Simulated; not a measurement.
# Au 4f core-level shift and photoemission attenuation between the second and third layers of a Au(100) slab

A photoemission line that moves by a fraction of an electronvolt from one atomic layer to the next is used to tell which layer it comes from. That reading needs the part of the shift already present in the ground state, the part added when electrons screen the core hole, and the loss of signal on the way out. The first attempt below contains an error, which is found and corrected before the result is used.

## Which two sites

| quantity | symbol | value | unit | origin |
| --- | --- | --- | --- | --- |
| electrostatic potential at the outer Au nucleus, from the cell's mean (own nucleus left out) | φ_o | −16538.759 | V | computed [1] |
| the same at the deeper Au nucleus | φ_d | −16538.694 | V | computed [1] |
| 4f binding energy of the deeper site from the Fermi level, total-energy difference with a screened core hole (centre of gravity) | B_d | 85.017 | eV | computed [1] |
| the same for the outer site | B_o | 84.917 | eV | computed [1] |
| depth of the outer site below the outermost atom | z_o | 2.13 | Å | from the cell |
| depth of the deeper site | z_d | 4.17 | Å | from the cell |
| work function | Φ | 5.03 | eV | computed [1] |
| valence-electron density (outer electrons over the area times the thickness of the slab plus 2 Å) | n | 0.0584 | 1/Å³ | from the cell |
| photon energy | hν | 290 | eV | chosen condition |
| emission angle from the normal | θ | 45 | deg | chosen condition |

[1] Computed: unnamed code, DFT, PBE, plane-wave PAW, own files, scalar-relativistic.

Constants: ħ^2/2m_0 = 3.81 eV Å²; e^2/4πε_0 = 14.4 eV Å; a_B = 0.52918 Å.

The cell holds five atoms, one per layer. The depths place the "outer" site in the second layer and the deeper one in the third, the middle of the slab. What follows is therefore not the shift of the outermost atoms. Nor does the slab contain the close-packed reconstruction of the top layer that clean Au(100) is known to form.

## A first attempt at the initial-state shift

Let ε be the 4f level in the ground state, counted from the Fermi level. The binding energy B is the total energy with a screened hole, the removed electron being placed at the Fermi level, less that of the ground state. Write

B = −ε − R

where R is the relaxation energy, by which the response to the hole lowers the cost. Between the outer and the deeper site,

ΔB = −Δε − ΔR

The initial-state shift is Δ_i = −Δε. The potential is lower at the outer nucleus, so the level there should lie lower and be bound more deeply:

Δ_i = φ_d − φ_o = (−16538.694) − (−16538.759) = 0.0650 eV

A simple case tests the sign. Let an atom lose some valence charge. With fewer electrons close by, the potential at its nucleus becomes less negative. By the rule just used, its 4f binding energy would fall. Yet the remaining electrons are repelled less and must be held more tightly, so the rule is wrong.

## The sign mended

The fault was to read φ as the energy of an electron. It is the energy per unit of positive charge; an electron has energy −eφ. To first order, a change Δφ of the electrostatic potential moves the level by

Δε = −e ∫ |ψ(r)|² Δφ(r) d³r

The 4f shell is full and hence spherical, so only the spherical average of Δφ counts. For a smooth change this is Δφ(0) + r²∇²Δφ/6, and Poisson's equation gives ∇²Δφ = e δn/ε₀, with δn the difference in electron density inside the orbital. Then

Δε = −eΔφ(0) − (e²/6ε₀)⟨r²⟩ δn

For a compact orbital the last term is dropped, as is any change of the exchange-correlation potential. The level then shifts rigidly with the potential at the nucleus, and the binding energy by +eΔφ:

Δ_i = e(φ_o − φ_d) = (−16538.759) − (−16538.694) = −0.0650 eV

The outer site is bound less deeply. The potentials are tabulated to 0.001 V, so the last zero of this shift is not a significant digit.

## Adding the screened hole

The total-energy differences give

Δ_f = B_o − B_d = 84.917 − 85.017 = −0.100 eV

Taking the potential at the nucleus for the whole initial-state shift leaves

Δ_f − Δ_i = (−0.100) − (−0.0650) = −0.035 eV

If that potential did give the whole of Δ_i, this remainder would equal −ΔR, and relaxation would be stronger by 0.035 eV at the outer site. The terms dropped above are also contained in it.

## The way out of the metal

Energy balance gives the kinetic energy in vacuum for the deeper site:

E_kin = hν − B_d − Φ = 290 − 85.017 − 5.03 = 200.0 eV

Inside, treat the valence electrons as a uniform gas. Filling a sphere of wave vectors with two spins gives k_F³ = 3π²n, so

E_F = (ħ²/2m₀)(3π²n)^(2/3) = 3.81 × (1.729)^(2/3) = 5.49 eV

Free electrons driven at frequency ω have the dielectric function κ = 1 − ω_p²/ω², with ω_p² = ne²/(ε₀m₀). Hence

ħω_p = √[8πn (e²/4πε₀)(ħ²/2m₀)] = √(1.468 × 14.4 × 3.81) = 8.97 eV

Counted from the bottom of the band, the energy is

E = E_kin + Φ + E_F = 200.0 + 5.03 + 5.49 = 210.5 eV

The mean free path starts from the golden-rule rate at which a fast electron of velocity v loses energy ħω > 0, with recoil neglected:

1/τ = (2/ħ) ∫ d³q/(2π)³ · e²/(ε₀q²) · Im[−1/κ(q, ω)], ω = qv cos α

Put d³q = 2πq² dq d(cos α) and d(cos α) = dω/(qv), and divide the rate by v:

1/λ = e²/(2π²ε₀ħv²) ∫ dω ∫ (dq/q) Im[−1/κ]

With e²/ε₀ = 4πħ²/(m₀a_B) and E = m₀v²/2, the prefactor becomes ħ/(πa_BE). For the undamped gas, Im[−1/κ] = (π/2)ω_p δ(ω − ω_p), and the frequency integral leaves

1/λ = (ħω_p/2a_BE) ∫ dq/q = (ħω_p/2a_BE) ln(q_c/q_min)

Since cos α ≤ 1, q_min = ω_p/v. Above about q_c = ω_p/v_F the plasmon decays into electron-hole pairs. The ratio of the limits is v/v_F = √(E/E_F):

ln(v/v_F) = ln √(210.5/5.49) = ln 6.192 = 1.823

λ = 2a_BE/[ħω_p ln(v/v_F)] = 2 × 0.52918 × 210.5/(8.97 × 1.823) = 14 Å

Along a straight path the intensity obeys dI/ds = −I/λ, with s = z/cos θ. Neglecting refraction at the surface, the intensity per atom is

I_d/I_o = exp[−(z_d − z_o)/(λ cos θ)] = exp[−(4.17 − 2.13)/(14 × 0.7071)] = 0.81

The deeper line thus loses about a fifth of its strength relative to the outer one. This is probably too little loss: n counts about one electron per atom and leaves out the filled d shell, whose transitions shorten λ, as do electron-hole pairs. If λ were half as long, the ratio would be squared, to about two thirds. Photoelectron diffraction, also absent here, can raise or lower either line.

## How much the ground state explains

| quantity | by hand | reference | unit | hand value less reference |
| --- | --- | --- | --- | --- |
| initial-state shift, against the total-energy (screened-hole) shift | −0.0650 | −0.101 (a) | eV | +0.0360 |

(a) Full calculation, as in [1].

The reference is a computed shift, from PBE total energies with a screened hole, not a measurement. Its last digit differs from the −0.100 eV above through rounding of the binding energies. For this pair of layers, the ground-state potential gives the sign of the reference and about two thirds of its size; the estimate is too small in magnitude by 0.036 eV. That share does not carry over to other layers. Between the outermost atoms and the same deeper site, the same calculation gives a potential shift slightly larger in size than the total-energy shift, so the remainder there has the opposite sign.

Stronger screening at the outer site would account for this gap, but the subtraction assigns to screening everything that the potential at the nucleus misses. The dropped term in δn is one such piece. Its prefactor e²/6ε₀ is about 30 eV Å, and ⟨r²⟩ for the 4f shell is roughly 0.1 Å². A density lower by only 0.01 Å⁻³ inside the outer atom's 4f shell would therefore supply about −0.03 eV with no difference in relaxation. Whether δn has that sign and size is conjecture.

The reference has a weakness of its own. With one atom per layer in the cell, the hole is repeated on every atom of its layer, about 3 Å apart, whereas photoemission at ordinary intensity makes isolated holes. The interaction between holes cancels only in part between the two sites, and a remainder of a few hundredths of an electronvolt would be as large as the gap. Two further limits apply to both shifts. The atoms were held fixed at the depths given, and how the shifts would change if they were free to move is not tested here. A run with a denser mesh of wave vectors was left out of this comparison, so it is not shown that a gap of a few hundredths of an electronvolt, or the share of two thirds, is converged. The −0.035 eV is thus only what the potential at the nucleus leaves unexplained in this one calculation. It is not a separate value for the final-state part, and not even the sign of that part is secure for an isolated hole.

Wall times in the study that this comes from, which may hold more runs than are used here (PBE, Au, 5 atoms), all on 4 threads of Intel Xeon Platinum 8488C (Sapphire Rapids), shared host:

| run | k-mesh | cutoff | wall time |
| --- | --- | --- | --- |
| relaxation of atoms | 26×26×1 | 420 eV | 40 s |
| relaxation of atoms | 10×10×1 | 420 eV | 9 s |
| SCF, core-level binding energies and fields at the nuclei | 10×10×1 | 617 eV | 36 s |
